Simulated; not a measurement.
# Puckered GeS monolayer in a perpendicular field, part 2 of 4

What dipole does a perpendicular field induce in the puckered GeS monolayer, and does the gap follow? A positive field points along +c.

Plane-wave DFT, PBE-D3(BJ), built-in PAW (the session's first sound run).

So far. Step 2 (Relaxing the slab): The lattice constant a goes from 4.470 to 4.295 Å.

## Step 3: Single point, field 0

A sawtooth potential applies the field, turning back in the middle of the vacuum. With the dipole correction the typed value is the field outside the slab. The induced dipole is small, so the SCF threshold is tight.

The cell differs from the one that the last finished run ended in (c 28.680 → 20.559 Å).

The input, input.yaml:

```yaml
crystal:
  lattice:
    - [4.2949512378, 0.0, 0.0]
    - [0.0, 3.67822532, 0.0]
    - [0.0, 0.0, 20.5589450469]
  atoms:
    - { symbol: Ge, position: [0.0582212934, 0.0, 0.4377656528] }
    - { symbol: S, position: [0.4417787066, 0.5, 0.4476439633] }
    - { symbol: S, position: [0.9417787066, 0.0, 0.5523560367] }
    - { symbol: Ge, position: [0.5582212934, 0.5, 0.5622343472] }
kpoints:
  mp_grid: { grid: [10, 12, 1] }
  band_path:
    path:
      - [0, 0, 0]
      - [0.5, 0, 0]
      - [0.5, 0.5, 0]
      - [0, 0, 0]
      - [0, 0.5, 0]
      - [0.5, 0.5, 0]
    npoints: 16
hamiltonian:
  xc: pbe
  dispersion: d3bj
scf:
  occupations: { method: fermi_dirac, width: 0.02585 }
  convergence: { dr2_threshold: 1.0e-10 }
efield:
  axis: 3
  dipole_correction: true
  ramp_position: 0.97
  ramp_width: 0.06
  amplitude: 0
output:
  dos: { projected: true, e_range: [-6, 5] }
  bader: true
  write_potential: true
  write_density: true
  volumetric_format: npy
  elf: true
```

Run with:

```bash
$ dft run input.yaml --threads 2 --pin off --max-ram 3072MiB --backend cpu --events-out ev --progress --plain --runs-dir out
```

Numbers of over 12 decimals in the logs are rounded to 6 here.

Output:

```text
[...]
Crystal: 4 atoms, lattice volume = 324.786 Å³
Basis set: ecut = 420 eV, 6379 PW (Γ)
Bands: 24, of which v1, the nominal top of the filled ones, is band 20 counted from 1 (19 counted from 0)
Symmetry: 2 space group operations
k-points: 42 of 120 (time reversal used)
[...]
SCF iter   1: F=—  HF=-10395.907031 eV  |F-HF|=—  |Δ(HF+E_count)|=         —  Δρ=1.23e-3  dr2=9.03e-3  ethr=1.77e-3  p=0.000 e·Å  D=4.46e-15 V/Å  ΔV_dip=-0.00 eV  dr2_dipole=2.95e-9  V_vac-E_F(+/−)=4.27/4.27 eV  ⟨swp⟩=7.3  Hψ=5019  notcnv=0
efield: sawtooth ramp at fractional position 0.9700 (set: `efield.ramp_position`, or a place that a band, a saddle search or an elastic batch's reference lends), width 0.0600; the density the first Hamiltonian is built on has a dipole p = 0.000 e·Å; the dipole correction subtracts the counter field D = 4.46e-15 V/Å, which shifts the + side's vacuum level by -0.00 eV against the − side's; the planar-averaged density in the ramp window peaks in size at 2.4e-6 e/Å³
[...]
SCF iter   2: F=—  HF=-10395.905887 eV  |F-HF|=—  |Δ(HF+E_count)|=   1.14e-3  Δρ=5.25e-4  dr2=1.64e-3  ethr=2.26e-5  p=0.000 e·Å  D=9.52e-6 V/Å  ΔV_dip=-0.00 eV  dr2_dipole=7.75e-9  V_vac-E_F(+/−)=4.19/4.19 eV  ⟨swp⟩=2.9  Hψ=2272  notcnv=0
[...]
SCF iter  10: F=-10395.906245 eV  HF=-10395.906245 eV  |F-HF|=9.09e-12  |Δ(HF+E_count)|=  3.24e-10  Δρ=8.78e-8  dr2=5.25e-11  ethr=1.00e-12  p=0.000 e·Å  D=3.90e-7 V/Å  ΔV_dip=-0.00 eV  dr2_dipole=2.62e-12  V_vac-E_F(+/−)=4.09/4.09 eV  ⟨swp⟩=2.1  Hψ=2954  notcnv=0
SCF 1 converged in 10 iterations: F = -10395.906245 eV  dr2 = 5.25e-11
[...]
NSCF: frozen V_eff on 81 k-points
efield: sawtooth ramp at fractional position 0.9700 (kept from the solve that this one continues, or follows in the run), width 0.0600; the density the first Hamiltonian is built on has a dipole p = 0.000 e·Å; the dipole correction subtracts the counter field D = 3.90e-7 V/Å, which shifts the + side's vacuum level by -0.00 eV against the − side's; the planar-averaged density in the ramp window peaks in size at 1.3e-6 e/Å³
WARN: The output density's exchange-correlation potential varies sharply where the density is thin. Do not read a vacuum level from v_tot or v_xc, or from such a field of the output density. On a cell that repeats whose density bears no net charge and no dipole along the vacuum's axis use v_es (v_loc + v_h of the components); under efield.dipole_correction with no amplitude use v_es + v_field, which holds any externa [...]
SCF converged after 10 iterations
Free energy (F): -10395.906245 eV
[...]
Internal energy: -10395.906245 eV  (E = F + TS)
E sigma→0 (E₀):  -10395.906245 eV
Fermi energy:    -0.975803 eV
Dipole field:    D = -0.000001 V/Å  (p = -0.000002 e·Å, saw-weighted, corrected)
Work function:   Φ+ = 4.0867 eV   Φ− = 4.0867 eV
Levels:          The Fermi level and band energies are counted from a zero that moves with the ramp; work functions are not
[...]
--- Band table (eV; the first three rows and the last of 42) ---
  k-point 0: bands = [... 16 lower, -4.8504, -3.4920, -3.4147, -1.8956, -0.0977, 1.1395, 1.8419, 2.5276]
  k-point 1: bands = [... 16 lower, -4.9155, -3.6390, -3.2531, -1.9325, -0.0414, 1.4327, 1.7589, 2.4096]
  k-point 2: bands = [... 16 lower, -4.9375, -3.7541, -3.0447, -2.0561, 0.1308, 1.1784, 1.9995, 2.1746]
  k-point 41: bands = [... 16 lower, -5.4959, -5.4959, -3.1749, -3.1749, 1.7880, 1.7880, 3.1000, 3.1000]
--- Bader charges: 4 sites ---
  site symbol  charge [e]  shift [e]
     0     Ge      0.8373     0.0010
     1      S     -0.8373     0.0010
     2      S     -0.8373     0.0010
     3     Ge      0.8373     0.0010
  estimated error of the sums over rays = 3.3e-4 e
```

Elapsed: 47 s, on 2 threads of Arm Neoverse V2, shared host; peak memory 0.71 GiB; 93 s of CPU time.

The column dr2 measures how far the density is from self-consistency, as an energy; F and HF (Harris–Foulkes) agree once it is small.

Numbers from this step:

| Quantity | Value |
| --- | --- |
| gap on the k-mesh | 1.599 eV |
| dipole along the normal | -2.37e-6 e·Å |
| gap along the path | 1.577 eV |
| smallest direct gap along the path | 1.798 eV |
| ionisation energy, upper face | 4.874 eV |
| electron affinity, upper face | 3.297 eV |
| gap, the smaller of path and mesh | 1.577 eV |

Running mean over a fixed 2.7 Å (it still follows the layers) of the planar mean; the ramp of the sawtooth is left out. Electron's electrostatic potential energy less the Fermi level against z:

```
z (Å)  electron's electrostatic potential energy less the Fermi level (eV)
  3.0                                                                 4.09
  3.5                                                                 4.09
  4.0                                                                 4.09
  4.5                                                                 4.09
  5.0                                                                 4.08
  5.5                                                                 4.08
  6.0                                                                 4.05
  6.5                                                                 3.90
  7.0                                                                 3.31
  7.5                                                                 1.43
  8.0                                                                -1.19
  8.5                                                                -3.11
  9.0                                                                -3.80
  9.5                                                                -4.50
 10.0                                                                -5.53
 10.5                                                                -5.59
 11.0                                                                -4.63
 11.5                                                                -3.85
 12.0                                                                -3.25
 12.5                                                                -1.48
 13.0                                                                 1.14
 13.5                                                                 3.15
 14.0                                                                 3.87
 14.5                                                                 4.04
 15.0                                                                 4.08
 15.5                                                                 4.08
 16.0                                                                 4.09
 16.5                                                                 4.09
 17.0                                                                 4.09
 17.5                                                                 4.09
```

The density of states has structure finer than the step of the table below, so its rows give means over 0.25 eV, whole bins alone (the curve runs from -6 to 1.86 eV). Peaks (eV: height): -4.400: 6.45, -2.880: 3.74, -2.200: 5.29, -1.810: 5.16, -1.560: 3.89, -1.340: 5.56, 1.550: 3.38.

Table of density of states by energy, zero at the Fermi level of the run, which the smearing sets inside the gap; means over each step:

```csv
energy (eV),density of states (states/eV a cell)
-5.75,0.128
-5.50,1.42
-5.25,1.55
-5.00,1.79
-4.75,2.46
-4.50,4.02
-4.25,3.47
-4.00,2.30
-3.75,2.64
-3.50,2.87
-3.25,3.09
-3.00,3.47
-2.75,2.39
-2.50,0.984
-2.25,2.57
-2.00,2.55
-1.75,3.50
-1.50,2.97
-1.25,2.78
-1.00,1.27
-0.75,0.0445
-0.50,0
-0.25,0
0.00,0
0.25,0
0.50,0
0.75,0.0430
1.00,1.23
1.25,2.17
1.50,2.85
```

Projected DOS per atom over height of the atomic layer and energy from the Fermi level. Layers: GeS GeS from below.

Ten even steps from '_' (0.00 states/eV) to '@' (1.00 states/eV), each cell a mean:
```
####
++++
....
____
____
____
____
....
++++
####
####
++++
----
%%%%
####
****
****
@@@@
****
----
----
____
```
Columns: height of the atomic layer (Å) from 9.10 to 11.5; rows upwards: energy from the Fermi level (eV) from -5.96 to 1.78.

Electronic bands along the path, in eV, zero at the Fermi level of the run, which the smearing sets inside the gap:

| point | band 17 | band 18 | band 19 | band 20 | band 21 | band 22 | band 23 | band 24 |
| --- | --- | --- | --- | --- | --- | --- | --- | --- |
| Γ | -3.87 | -2.52 | -2.44 | -0.92 | 0.88 | 2.12 | 2.82 | 3.50 |
| halfway | -3.46 | -2.46 | -1.58 | -1.30 | 1.44 | 1.67 | 2.40 | 2.85 |
| X | -2.87 | -2.87 | -1.19 | -1.19 | 1.47 | 1.47 | 2.70 | 2.70 |
| halfway | -3.38 | -3.38 | -1.87 | -1.87 | 2.44 | 2.44 | 3.36 | 3.36 |
| S | -4.52 | -4.52 | -2.20 | -2.20 | 2.76 | 2.76 | 4.08 | 4.08 |
| halfway | -3.64 | -2.71 | -2.05 | -1.31 | 1.54 | 2.07 | 2.32 | 3.71 |
| Γ | -3.87 | -2.52 | -2.44 | -0.92 | 0.88 | 2.12 | 2.82 | 3.50 |
| halfway | -3.77 | -2.81 | -1.85 | -1.30 | 1.40 | 1.42 | 2.62 | 2.90 |
| Y | -3.04 | -3.04 | -1.82 | -1.82 | 1.07 | 1.07 | 1.86 | 1.86 |
| halfway | -3.72 | -3.72 | -2.06 | -2.06 | 1.94 | 1.94 | 3.15 | 3.15 |
| S | -4.52 | -4.52 | -2.20 | -2.20 | 2.76 | 2.76 | 4.08 | 4.08 |

Electrostatic potential energy in the ca plane at fractional y = 0.000, with atoms of Ge and S within 0.2 Å of it. With pseudopotentials it is smooth inside the atoms' cores, unlike the true potential.

Values in eV, 6 rows by 16 columns, each cell a mean:
```
  3   3   3   3   3   3   2 -13 -19 -13 -33  -9   3   3   3   3
  3   3   3   3   3   3   3   1   0  -1 -12   0   3   3   3   3
  3   3   3   3   3   3   3   3   2   2   1   2   3   3   3   3
  3   3   3   3   3   3   3   0   0   2   2   2   3   3   3   3
  3   3   3   3   3   3   1 -14 -19  -1  -1   2   3   3   3   3
  3   3   3   3   3   3   1 -25 -32 -11 -29  -5   3   3   3   3
```
Columns run along c (16.0 Å, from fractional 0.05 to 0.83 of the cell; values clipped at the 3rd and 97th percentile), rows up along a (4.3 Å). Atoms in or near the plane, at fractional coordinates: Ge at (0.44, 0.06), S at (0.55, 0.94).

ELF in the ca plane at fractional y = 0.000, with atoms of Ge and S within 0.2 Å of it. It is the smooth field of the valence electrons, not physical close to the nuclei.

Ten even steps from '0' (0.00) to '9' (0.91), each cell a mean:
```
00000000000000137998642347960289852000000000
00000000000000014799865436875688631000000000
00000000000000000245654213688875310000000000
00000000000000000000010001356542000000000000
00000000000000000000000000012110000000000000
00000000000000000000000000000000000000000000
00000000000000000000111110000000000000000000
00000000000000000123332211123321000000000000
00000000000000002466432222478886310000000000
00000000000000025887410135899999731000000000
00000000000000147997500136984699852000000000
```
Columns run along c (16.0 Å, from fractional 0.05 to 0.83 of the cell), rows up along a (4.3 Å). Atoms in or near the plane, at fractional coordinates: Ge at (0.44, 0.06), S at (0.55, 0.94).

Valence density in the ca plane at fractional y = 0.000, with atoms of Ge and S within 0.2 Å of it. It is the smooth field of the valence electrons, not physical close to the nuclei.

Values in e/Å³, 6 rows by 16 columns, each cell a mean:
```
 0  0  0  0  0  0  0  1  1  1  1  0  0  0  0  0
 0  0  0  0  0  0  0  0  0  0  1  0  0  0  0  0
 0  0  0  0  0  0  0  0  0  0  0  0  0  0  0  0
 0  0  0  0  0  0  0  0  0  0  0  0  0  0  0  0
 0  0  0  0  0  0  0  1  1  0  0  0  0  0  0  0
 0  0  0  0  0  0  0  6 15  1  1  0  0  0  0  0
```
Columns run along c (16.0 Å, from fractional 0.05 to 0.83 of the cell), rows up along a (4.3 Å). Atoms in or near the plane, at fractional coordinates: Ge at (0.44, 0.06), S at (0.55, 0.94).

The gap is 1.58 eV, with the valence edge 4.87 eV and the conduction edge 3.30 eV under the upper vacuum level.

## Step 4: Atoms held, field 0.1 V/Å

Edit input.yaml of step 3 so:

```diff
@@ -32,6 +32,4 @@
   ramp_width: 0.06
-  amplitude: 0
+  amplitude: 0.1
 output:
-  dos: { projected: true, e_range: [-6, 5] }
-  bader: true
   write_potential: true
@@ -39,2 +37 @@
   volumetric_format: npy
-  elf: true
```

Output:

```text
[...]
Crystal: 4 atoms, lattice volume = 324.786 Å³
Basis set: ecut = 420 eV, 6379 PW (Γ)
Bands: 24, of which v1, the nominal top of the filled ones, is band 20 counted from 1 (19 counted from 0)
Symmetry: 2 space group operations
k-points: 42 of 120 (time reversal used)
[...]
--- Band table (eV; the first three rows and the last of 42) ---
  k-point 0: bands = [... 16 lower, -4.8510, -3.4925, -3.4152, -1.8960, -0.0998, 1.1389, 1.8408, 2.4400]
  k-point 1: bands = [... 16 lower, -4.9160, -3.6395, -3.2536, -1.9330, -0.0435, 1.4320, 1.7584, 2.3853]
  k-point 2: bands = [... 16 lower, -4.9380, -3.7546, -3.0453, -2.0566, 0.1289, 1.1778, 1.9989, 2.1724]
  k-point 41: bands = [... 16 lower, -5.4975, -5.4953, -3.1779, -3.1728, 1.7777, 1.7969, 3.0937, 3.1048]
[key lines of the parts left out:]
SCF converged after 12 iterations
Free energy (F): -10395.908370 eV
Fermi energy:    -0.976365 eV
Dipole field:    D = 0.023686 V/Å  (p = 0.042513 e·Å, saw-weighted, corrected)
```

Run time: 29 s. Hardware: 2 threads; peak memory 0.68 GiB; 57 s of CPU time.

The dipole is 0.0425 e·Å, and the gap 1.576 eV.

## Step 5: Atoms held, field -0.1 V/Å

Edit input.yaml of step 4 so:

```diff
@@ -32,3 +32,3 @@
   ramp_width: 0.06
-  amplitude: 0.1
+  amplitude: -0.1
 output:
```

Output:

```text
[...]
Crystal: 4 atoms, lattice volume = 324.786 Å³
Basis set: ecut = 420 eV, 6379 PW (Γ)
Bands: 24, of which v1, the nominal top of the filled ones, is band 20 counted from 1 (19 counted from 0)
Symmetry: 2 space group operations
k-points: 42 of 120 (time reversal used)
[...]
--- Band table (eV; the first three rows and the last of 42) ---
  k-point 0: bands = [... 16 lower, -4.8510, -3.4925, -3.4152, -1.8960, -0.0998, 1.1389, 1.8408, 2.4401]
  k-point 1: bands = [... 16 lower, -4.9160, -3.6395, -3.2536, -1.9330, -0.0434, 1.4320, 1.7584, 2.3853]
  k-point 2: bands = [... 16 lower, -4.9380, -3.7546, -3.0453, -2.0566, 0.1289, 1.1778, 1.9989, 2.1724]
  k-point 41: bands = [... 16 lower, -5.4975, -5.4953, -3.1778, -3.1728, 1.7777, 1.7969, 3.0937, 3.1048]
[key lines of the parts left out:]
SCF converged after 12 iterations
Free energy (F): -10395.908370 eV
Fermi energy:    -0.976364 eV
Dipole field:    D = -0.023686 V/Å  (p = -0.042513 e·Å, saw-weighted, corrected)
```

Run time: 29 s. Hardware: 2 threads; peak memory 0.68 GiB.

The dipole is -0.0425 e·Å, and the gap 1.576 eV.

## Step 6: Single point, field 0.2 V/Å

Edit input.yaml of step 5 so:

```diff
@@ -32,3 +32,3 @@
   ramp_width: 0.06
-  amplitude: -0.1
+  amplitude: 0.2
 output:
```

Output:

```text
[...]
Crystal: 4 atoms, lattice volume = 324.786 Å³
Basis set: ecut = 420 eV, 6379 PW (Γ)
Bands: 24, of which v1, the nominal top of the filled ones, is band 20 counted from 1 (19 counted from 0)
Symmetry: 2 space group operations
k-points: 42 of 120 (time reversal used)
[...]
--- Band table (eV; the first three rows and the last of 42) ---
  k-point 0: bands = [... 16 lower, -4.8526, -3.4940, -3.4166, -1.8975, -0.1060, 1.1370, 1.8364, 2.2025]
  k-point 1: bands = [... 16 lower, -4.9176, -3.6409, -3.2551, -1.9345, -0.0496, 1.4298, 1.7568, 2.2393]
  k-point 2: bands = [... 16 lower, -4.9396, -3.7561, -3.0468, -2.0580, 0.1231, 1.1761, 1.9967, 2.1631]
  k-point 41: bands = [... 16 lower, -5.5000, -5.4956, -3.1818, -3.1718, 1.7658, 1.8043, 3.0860, 3.1081]
[key lines of the parts left out:]
SCF converged after 11 iterations
Free energy (F): -10395.914748 eV
Fermi energy:    -0.978060 eV
Dipole field:    D = 0.047379 V/Å  (p = 0.085041 e·Å, saw-weighted, corrected)
```

The job ended after 29 s (2 threads; peak memory 0.68 GiB).

The dipole is 0.0850 e·Å, and the gap 1.576 eV.

## Step 7: Single point, field -0.2 V/Å

Edit input.yaml of step 6 so:

```diff
@@ -32,3 +32,3 @@
   ramp_width: 0.06
-  amplitude: 0.2
+  amplitude: -0.2
 output:
```

Output:

```text
[...]
Crystal: 4 atoms, lattice volume = 324.786 Å³
Basis set: ecut = 420 eV, 6379 PW (Γ)
Bands: 24, of which v1, the nominal top of the filled ones, is band 20 counted from 1 (19 counted from 0)
Symmetry: 2 space group operations
k-points: 42 of 120 (time reversal used)
[...]
--- Band table (eV; the first three rows and the last of 42) ---
  k-point 0: bands = [... 16 lower, -4.8526, -3.4940, -3.4166, -1.8975, -0.1060, 1.1370, 1.8364, 2.2023]
  k-point 1: bands = [... 16 lower, -4.9176, -3.6409, -3.2551, -1.9345, -0.0496, 1.4298, 1.7568, 2.2392]
  k-point 2: bands = [... 16 lower, -4.9396, -3.7561, -3.0468, -2.0580, 0.1231, 1.1761, 1.9967, 2.1631]
  k-point 41: bands = [... 16 lower, -5.5000, -5.4956, -3.1818, -3.1718, 1.7658, 1.8043, 3.0859, 3.1081]
[key lines of the parts left out:]
SCF converged after 11 iterations
Free energy (F): -10395.914748 eV
Fermi energy:    -0.978057 eV
Dipole field:    D = -0.047379 V/Å  (p = -0.085040 e·Å, saw-weighted, corrected)
```

Elapsed: 29 s, on 2 threads; peak memory 0.67 GiB; 58 s of CPU time.

The dipole is -0.0850 e·Å, and the gap 1.576 eV.

## Step 8: Atoms held, field 0.35 V/Å

Edit input.yaml of step 7 so:

```diff
@@ -32,4 +32,6 @@
   ramp_width: 0.06
-  amplitude: -0.2
+  amplitude: 0.35
 output:
+  dos: { projected: true, e_range: [-6, 5] }
+  bader: true
   write_potential: true
@@ -37 +39,2 @@
   volumetric_format: npy
+  elf: true
```

Output:

```text
[...]
Crystal: 4 atoms, lattice volume = 324.786 Å³
Basis set: ecut = 420 eV, 6379 PW (Γ)
Bands: 24, of which v1, the nominal top of the filled ones, is band 20 counted from 1 (19 counted from 0)
Symmetry: 2 space group operations
k-points: 42 of 120 (time reversal used)
[...]
k-point 2: bands = [... 16 lower, -4.9441, -3.7600, -3.0511, -2.0620, 0.1064, 1.1712, 1.9497, 2.0079]
  k-point 41: bands = [... 16 lower, -5.5056, -5.4980, -3.1897, -3.1721, 1.7453, 1.8125, 3.0716, 3.1101]
--- Bader charges: 4 sites ---
  site symbol  charge [e]  shift [e]
     0     Ge      0.8203     0.0010
     1      S     -0.8474     0.0010
     2      S     -0.8269     0.0010
     3     Ge      0.8540     0.0010
  estimated error of the sums over rays = 3.2e-4 e
[key lines of the parts left out:]
SCF converged after 12 iterations
Free energy (F): -10395.932292 eV
Fermi energy:    -0.982849 eV
Dipole field:    D = 0.082958 V/Å  (p = 0.148899 e·Å, saw-weighted, corrected)
```

The job ended after 50 s (2 threads; peak memory 0.69 GiB; 100 s of CPU time).

The dipole is 0.149 e·Å, and the gap 1.575 eV.

(Continued in part 3 of 4.)

[Logs are printed without paths, hosts, clocks, repeated set-up lines and the standing remarks that a program may print on its own settings, such as how far it seeks lower states.]

[Hosts, paths, dates, database ids (printed as entryN), source tags and the programs' standing remarks are cut or masked in the printed files.]

[Maps of the electrostatic potential energy from the program leave out the sawtooth potential of an applied field or a dipole correction, so their vacuum need not be flat; planar profiles and work functions include it.]

[The density of states shown here was stored with 400 of the rows of the run's finer table, so its peaks can read low, often by over a quarter, or be missed, and its means over a window can be off by a tenth or more.]
